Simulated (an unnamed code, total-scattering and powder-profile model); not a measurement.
# Local structure from G(r)

The sample is crystalline NiAg2S2. Simulated PDF in the usual small-box form: Gaussian pair peaks weighted by bi bj/⟨b⟩² (atomic numbers for X-rays), the baseline −4πρ₀r, resolution damping and a Fourier cut at Qmax. Settings: X-ray weights (bi = Z), Uiso Ag 0.0102, Ni 0.0111, S 0.0133 Å², Qmax 30 Å⁻¹, Qdamp 0.04 Å⁻¹, Qbroad 0 Å⁻¹, δ₂ 1 Å², r up to 12.0 Å.

| r (Å) | G (Å⁻²) |
| --- | --- |
| 1.00 | -0.73 |
| 1.20 | -0.88 |
| 1.40 | -1.02 |
| 1.60 | -1.17 |
| 1.80 | -1.31 |
| 2.00 | -1.22 |
| 2.20 | -0.67 |
| 2.40 | -1.25 |
| 2.60 | -0.95 |
| 2.80 | 3.07 |
| 3.00 | 2.79 |
| 3.20 | 1.05 |
| 3.40 | -0.95 |
| 3.60 | -0.21 |
| 3.80 | 1.41 |
| 4.00 | -1.42 |
| 4.20 | -1.16 |
| 4.40 | -0.38 |
| 4.60 | -1.33 |
| 4.80 | -0.82 |
| 5.00 | -0.81 |
| 5.20 | 0.05 |
| 5.40 | 5.75 |
| 5.60 | 2.34 |
| 5.80 | -0.06 |
| 6.00 | -1.86 |
| 6.20 | -3.32 |
| 6.40 | -2.08 |
| 6.60 | -0.76 |
| 6.80 | -1.45 |
| 7.00 | 1.68 |
| 7.20 | 4.07 |
| 7.40 | 2.11 |
| 7.60 | -1.62 |
| 7.80 | -1.78 |
| 8.00 | 0.74 |
| 8.20 | 0.58 |
| 8.40 | -0.38 |
| 8.60 | 1.07 |
| 8.80 | 0.41 |
| 9.00 | -2.53 |
| 9.20 | -2.06 |
| 9.40 | -0.30 |
| 9.60 | 1.36 |
| 9.80 | 0.77 |
| 10.00 | -0.43 |
| 10.20 | 0.02 |
| 10.40 | 1.42 |
| 10.60 | 1.48 |
| 10.80 | 2.51 |
| 11.00 | -1.14 |
| 11.20 | -3.15 |
| 11.40 | -2.39 |
| 11.60 | -1.63 |
| 11.80 | 1.62 |
| 12.00 | 0.96 |

**Question.** Assign the peaks at low r and give the coordination.

| maximum (Å) | G (Å⁻²) | heaviest pairs near it |
| --- | --- | --- |
| 2.21 | -0.7 | Ni–S 2.234 Å, 4 per Ni on average |
| 2.89 | 3.9 | Ag–S 2.832 to 2.896 Å, 6 per Ag on average; Ag–Ni 2.877 Å, 2 per Ag on average |
| 3.76 | 1.5 | Ag–Ag 3.803 Å, 4 per Ag on average; Ag–Ni 3.701 Å, 2 per Ag on average |

Weights bi bj/⟨b⟩² an atom pair: Ag–Ag 2.33, Ag–Ni 1.39, Ag–S 0.79, Ni–Ni 0.83, Ni–S 0.47, S–S 0.27.

Further pairs under 3.3 Å, not among the heaviest above: S–S 3.076 Å, 1 per S; Ag–Ag 3.157 Å, 1 per Ag; Ag–Ag 3.240 Å, 2 per Ag; Ni–Ni 3.240 Å, 2 per Ni; S–S 3.240 Å, 2 per S.

Below the shortest distance G follows −4πρ₀r with ρ₀ = 0.0583 Å⁻³, a slope of -0.732 Å⁻³. The cut at Qmax adds ripples of period 2π/Qmax = 0.21 Å.

The structure:

Space group Immm (no. 71), a = 3.2398 Å, b = 6.6942 Å, c = 7.9124 Å.

```
site  atom    x       y       z
  4j    Ag    0     1/2  0.8005
  2a    Ni    0       0       0
  4h     S  1/2  0.7703       0
```

A made-up structure: cell and coordinates come from a PBE relaxation of a made-up starting structure.

Run time: 1.7 min on 4 threads of Arm Neoverse V2, shared host (unnamed code, cell relaxation, PBE, spin-polarised, NiAg2S2, 5 atoms, k-mesh 9×9×9, cutoff 420 eV).

[Logs are printed without paths, hosts, clocks, repeated set-up lines and the standing remarks that a program may print on its own settings, such as how far it seeks lower states.]

[A formula made up here can match a known compound.]
